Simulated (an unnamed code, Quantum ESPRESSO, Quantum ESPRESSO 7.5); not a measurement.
# 2H-MoSSe, 1 layer: biaxial strain by an ASE script

Wanted: deformation of the bands of 2H-MoSSe, 1 layer, driven from Python.

Calculated with Quantum ESPRESSO 7.5; plane-wave DFT, PBE, GBRV ultrasoft pseudopotentials (geometry by the unnamed code with PAW datasets; geometry under PBE).

This is a report of a sequence of runs, with most program output left out.

### 1. The structure

The cell holds 3 atoms: 1 Se, 1 Mo and 1 S. Its edges and angles: a = 3.250 Å, b = 3.250 Å, c = 18.393 Å, α = 90.0°, β = 90.0°, γ = 120.0°. It derives from MoSSe. Vacuum lies along c.

As a file:

```cif
data_structure
_symmetry_space_group_name_H-M 'P 1'
_symmetry_Int_Tables_number 1
_cell_length_a 3.2500
_cell_length_b 3.2500
_cell_length_c 18.3931
_cell_angle_alpha 90.000
_cell_angle_beta 90.000
_cell_angle_gamma 120.000
_cell_volume 168.25
loop_
_atom_site_label
_atom_site_type_symbol
_atom_site_fract_x
_atom_site_fract_y
_atom_site_fract_z
_atom_site_occupancy
Se1 Se 0.33333 0.66667 0.40776 1
Mo2 Mo 0.00000 0.00000 0.50608 1
S3 S 0.33333 0.66667 0.59224 1
```

This sheet is a model structure: its symmetry is held, and its stability is not tested here.

### 2. Relaxation with the unnamed code

A relaxation in the unnamed code fixes the structure of this slab for the runs on it.

Input file input.yaml:

```yaml
crystal:
  lattice:
    - [3.25, 0.0, 0.0]
    - [-1.625, 2.8145825623, 0.0]
    - [0.0, 0.0, 18.3930713782]
  atoms:
    - { symbol: Se, position: [0.3333333333, 0.6666666667, 0.4077622408] }
    - { symbol: Mo, position: [0.0, 0.0, 0.5060832568] }
    - { symbol: S, position: [0.3333333333, 0.6666666667, 0.5922377592] }
kpoints:
  mp_grid: { grid: [12, 12, 1] }
hamiltonian:
  xc: pbe
scf:
  occupations: { method: fermi_dirac, width: 0.05 }
  convergence: { dr2_threshold: 1.0e-08 }
efield:
  axis: 3
  dipole_correction: true
  ramp_position: 0.97
  ramp_width: 0.04
relax:
  f_tol: 0.01
  cell: { fix: [c, alpha, beta] }
output:
  write_potential: true
  write_density: true
  volumetric_format: npy
```

Launch:

```sh
$ dft run input.yaml --threads 2 --pin off --max-ram 4096MiB --backend cpu --events-out ev --progress --plain --runs-dir out
```

Elapsed: 21 s, on 2 threads of Arm Neoverse V1, shared host; peak memory 0.43 GiB.

The steps of the relaxation:

```csv
step,energy less that of the first step (eV),largest force component (eV/Å),pressure (GPa),volume (Å³)
1,0.0000,1.4221,-2.14,168.25
2,0.0598,2.3263,2.27,171.26
3,-0.1039,0.2299,-0.36,168.51
4,-0.1063,0.0383,0.05,168.34
5,-0.1063,0.0018,0.00,168.39
6*,-0.1063,0.0018,0.00,168.39
```

Relaxation steps marked * repeat the geometry before them on a plane-wave basis chosen anew for their cell, so energy and pressure can jump there. Relaxation step 2 was tried and not accepted.

Forces are held to the 6 operations that the run works with; a distortion that breaks them can't arise in this run.

```csv
cell as run,before,after,change
a (Å),3.250,3.251,+0.0 %
b (Å),3.250,3.251,+0.0 %
```

The atoms that moved most (Å, along periodic axes as changes of fractional coordinates times the final cell, across vacuum about the mean position):

```csv
atom,dx,dy,dz,length
Se1,0.000,0.000,0.089,0.089
S3,0.000,0.000,-0.073,0.073
Mo2,0.000,0.000,-0.016,0.016
```

The relaxed structure:

```cif
data_structure
_symmetry_space_group_name_H-M 'P 1'
_symmetry_Int_Tables_number 1
_cell_length_a 3.2513
_cell_length_b 3.2513
_cell_length_c 18.3931
_cell_angle_alpha 90.000
_cell_angle_beta 90.000
_cell_angle_gamma 120.000
_cell_volume 168.39
loop_
_atom_site_label
_atom_site_type_symbol
_atom_site_fract_x
_atom_site_fract_y
_atom_site_fract_z
_atom_site_occupancy
Se1 Se 0.33333 0.66667 0.41258 1
Mo2 Mo 0.00000 0.00000 0.50521 1
S3 S 0.33333 0.66667 0.58830 1
```

Numbers from this step:

| Quantity | Value |
| --- | --- |
| free energy | -11329.4943 eV |
| Fermi energy | 0.8645 eV |
| gap by band count | 1.555 eV |
| symmetry operations | 6 |
| dipole along the normal | -0.03848 e·Å |
| vacuum level at the upper face over a Fermi level inside the gap | 5.224 eV |
| vacuum level at the lower face over a Fermi level inside the gap | 4.464 eV |

### 3. The script

Under ESM bc1 levels count from the vacuum, or from the mean of the two vacuum levels where the sheet has a dipole, so band edges at unlike strains can be compared.

Level of this step: plane-wave DFT, PBE, GBRV ultrasoft pseudopotentials (Quantum ESPRESSO 7.5).

Input file run.py:

```python
import json
import numpy as np
from ase import Atoms
from ase.calculators.espresso import Espresso, EspressoProfile

profile = EspressoProfile(command='mpirun -n 2 pw.x -nk 2', pseudo_dir='../pseudo')
pseudopotentials = {'Mo': 'mo_pbe_v1.uspp.F.UPF', 'S': 's_pbe_v1.4.uspp.F.UPF', 'Se': 'se_pbe_v1.uspp.F.UPF'}
system = {'ecutwfc': 40, 'ecutrho': 200, 'occupations': 'smearing', 'smearing': 'fd', 'degauss': 0.002}


def calculator(name, kpts, **extra):
    data = dict(control=dict(tprnfor=True, verbosity='high', disk_io='none'),
                system=system | extra,
                electrons=dict(conv_thr=1e-09, mixing_beta=0.4, mixing_mode='plain',
                               electron_maxstep=100))
    return Espresso(profile=profile, directory=name, pseudopotentials=pseudopotentials, kpts=kpts, input_data=data)


def centre(atoms):
    z = atoms.positions[:, 2]
    atoms.positions[:, 2] -= (z.max() + z.min()) / 2  # ESM wants the slab about z = 0
    return atoms

sheet = Atoms(
    ['Se', 'Mo', 'S'],
    scaled_positions=[
        [0.3333333333, 0.6666666667, 0.4125755266],
        [0.0000000000, 0.0000000000, 0.5052123365],
        [0.3333333333, 0.6666666667, 0.5882953937]],
    cell=[
        [3.251323016085, 0.000000000000, 0.000000000000],
        [-1.625661508042, 2.815728327838, 0.000000000000],
        [0.000000000000, 0.000000000000, 18.393071378200]],
    pbc=True)

rows = []
for strain in [-0.03, -0.015, 0.0, 0.015, 0.03]:
    atoms = sheet.copy()
    atoms.set_cell(sheet.cell.array * [[1 + strain], [1 + strain], [1]], scale_atoms=True)
    atoms = centre(atoms)
    atoms.calc = calculator(f's{strain:+.3f}', (12, 12, 1), assume_isolated='esm', esm_bc='bc1', nbnd=17)
    energy = atoms.get_potential_energy()
    levels = np.array([atoms.calc.get_eigenvalues(kpt=i) for i in range(len(atoms.calc.get_ibz_k_points()))])
    top, bottom = levels[:, 12].max(), levels[:, 13].min()
    direct = (levels[:, 13] - levels[:, 12]).min()
    rows.append([strain, energy, top, bottom, direct])
    print(f'strain {strain:+.3f}: E = {energy:.5f} eV, valence top {top:.3f}, conduction bottom {bottom:.3f}, '
          f'gap {bottom - top:.3f}, least direct gap {direct:.3f} eV')

x, energy, top, bottom, direct = np.array(rows).T
area = np.linalg.norm(np.cross(*sheet.cell[:2]))
stiffness = np.polyfit(x, energy, 2)[0] / area * 16.0218  # C11 + C12, heights clamped
print(f'valence and conduction edges move by {np.polyfit(x, top, 1)[0]:.2f} and {np.polyfit(x, bottom, 1)[0]:.2f} eV per unit biaxial strain')
print(f'C11 + C12 with clamped heights: {stiffness:.1f} N/m')
json.dump(dict(rows=rows, stiffness=stiffness), open('result.json', 'w'))
```

Launch:

```sh
$ OMP_NUM_THREADS=1 python run.py
```

Numbers from this step:

| Item | Value |
| --- | --- |
| biaxial stiffness | 185.6 N/m |

Table of band edge from the vacuum level by biaxial strain:

```csv
biaxial strain (%),valence top (eV),conduction bottom (eV)
-3.00,-5.58,-3.86
-1.50,-5.62,-3.91
0.00,-5.65,-4.09
1.50,-5.59,-4.26
3.00,-5.54,-4.42
```

The gap by biaxial strain:

```csv
biaxial strain (%),on the mesh (eV),least direct (eV)
-3.00,1.72,1.86
-1.50,1.71,1.71
0.00,1.56,1.57
1.50,1.33,1.44
3.00,1.12,1.32
```

Table of energy over the lowest by biaxial strain:

```csv
biaxial strain (%),energy over the lowest (meV)
-3.00,100
-1.50,23.3
0.00,0
1.50,24.3
3.00,90.8
```

### 4. The script: PBE, SSSP efficiency

Level of this step: plane-wave DFT, PBE, SSSP efficiency pseudopotentials (Quantum ESPRESSO 7.5).

run.py is the input of step 3 with these lines changed:

```diff
@@ -6,4 +6,4 @@
 profile = EspressoProfile(command='mpirun -n 2 pw.x -nk 2', pseudo_dir='../pseudo')
-pseudopotentials = {'Mo': 'mo_pbe_v1.uspp.F.UPF', 'S': 's_pbe_v1.4.uspp.F.UPF', 'Se': 'se_pbe_v1.uspp.F.UPF'}
-system = {'ecutwfc': 40, 'ecutrho': 200, 'occupations': 'smearing', 'smearing': 'fd', 'degauss': 0.002}
+pseudopotentials = {'Mo': 'Mo_ONCV_PBE-1.0.oncvpsp.upf', 'S': 's_pbe_v1.4.uspp.F.UPF', 'Se': 'Se_pbe_v1.uspp.F.UPF'}
+system = {'ecutwfc': 45, 'ecutrho': 360, 'occupations': 'smearing', 'smearing': 'fd', 'degauss': 0.002}
```

Launch:

```sh
$ OMP_NUM_THREADS=1 python run.py
```

This step gave:

| Property | Result |
| --- | --- |
| biaxial stiffness | 186.2 N/m |

The band edge from the vacuum level by biaxial strain:

```csv
biaxial strain (%),valence top (eV),conduction bottom (eV)
-3.00,-5.58,-3.86
-1.50,-5.62,-3.90
0.00,-5.64,-4.08
1.50,-5.59,-4.26
3.00,-5.54,-4.42
```

Table of gap by biaxial strain:

```csv
biaxial strain (%),on the mesh (eV),least direct (eV)
-3.00,1.72,1.87
-1.50,1.71,1.71
0.00,1.56,1.57
1.50,1.33,1.45
3.00,1.12,1.33
```

Energy over the lowest against biaxial strain:

```csv
biaxial strain (%),energy over the lowest (meV)
-3.00,102
-1.50,24.2
0.00,0
1.50,23.5
3.00,89.5
```

### 5. The script, with ecutwfc = 10

One more run, with a changed input.

Level of this step: plane-wave DFT, PBE, GBRV ultrasoft pseudopotentials (Quantum ESPRESSO 7.5).

run.py is the input of step 3 with these lines changed:

```diff
@@ -7,3 +7,3 @@
 pseudopotentials = {'Mo': 'mo_pbe_v1.uspp.F.UPF', 'S': 's_pbe_v1.4.uspp.F.UPF', 'Se': 'se_pbe_v1.uspp.F.UPF'}
-system = {'ecutwfc': 40, 'ecutrho': 200, 'occupations': 'smearing', 'smearing': 'fd', 'degauss': 0.002}
+system = {'ecutwfc': 10, 'ecutrho': 200, 'occupations': 'smearing', 'smearing': 'fd', 'degauss': 0.002}
 
@@ -14,3 +14,3 @@
                 electrons=dict(conv_thr=1e-09, mixing_beta=0.4, mixing_mode='plain',
-                               electron_maxstep=100))
+                               electron_maxstep=60))
     return Espresso(profile=profile, directory=name, pseudopotentials=pseudopotentials, kpts=kpts, input_data=data)
@@ -36,3 +36,3 @@
 rows = []
-for strain in [-0.03, -0.015, 0.0, 0.015, 0.03]:
+for strain in [-0.03, -0.015, 0.0]:
     atoms = sheet.copy()
```

Launch:

```sh
$ OMP_NUM_THREADS=1 python run.py
```

The run finished, but its numbers are not taken as the system's. The fault: a cutoff far too low.

Beside the run it was changed from:

```csv
quantity,this run,unchanged run,difference
biaxial stiffness (N/m),1251,185.6,1066
SCF iterations,50,118,
```

The changed run covers the first three points of the series alone, which enters its fits.

The physical values in this table move by up to 5.7e+02 %.

### 6. By hand

Under equal strain ε in the plane, E = A (C11 + C12) ε². From the points at ±1.5 %: d²E/dε² = (23.31 + 24.33 − 2 × 0.00) meV / 0.015² = 212 eV, and 212/(2 × 9.155 Å²) × 16.02 = 185 N/m.

### 7. What came out

```yaml
c11_c12_heights_clamped_pbe_gbrv_ultrasoft: 186 N/m
gap_on_the_mesh_at_zero_strain_pbe_gbrv_ultrasoft: 1.56 eV
valence_top_below_the_mean_of_the_two_vacuum_levels_at_zero_strain_pbe_gbrv_ultrasoft: 5.65 eV
c11_c12_heights_clamped_pbe_sssp_efficiency: 186 N/m
gap_on_the_mesh_at_zero_strain_pbe_sssp_efficiency: 1.56 eV
valence_top_below_the_mean_of_the_two_vacuum_levels_at_zero_strain_pbe_sssp_efficiency: 5.64 eV
```

**Reading.** The sheet's biaxial stiffness comes to 186 N/m and its gap at zero strain to 1.56 eV (PBE, GBRV ultrasoft). From −3 % to +3 % the gap on the mesh goes from 1.72 to 1.12 eV; it is direct at some strains and indirect at others. The valence top and conduction bottom bend along the series, so the script's straight-line slope describes them poorly. Heights are clamped under strain, which makes a sheet with several atomic planes too stiff. Semilocal gaps are too small. The sheet carries a dipole, so the two faces have unlike vacuum levels and the zero lies between them. Spin-orbit coupling is left out; depending on the atoms that carry the levels of interest, it can split and shift them by tens to hundreds of meV.

[Logs are printed without paths, hosts, clocks, repeated set-up lines and the standing remarks that a program may print on its own settings, such as how far it seeks lower states.]

[Hosts, paths, dates, database ids (printed as entryN), source tags and the programs' standing remarks are cut or masked in the printed files.]

[Maps of the electrostatic potential energy from the unnamed code leave out the sawtooth potential of an applied field or a dipole correction, so their vacuum need not be flat; planar profiles and work functions include it.]
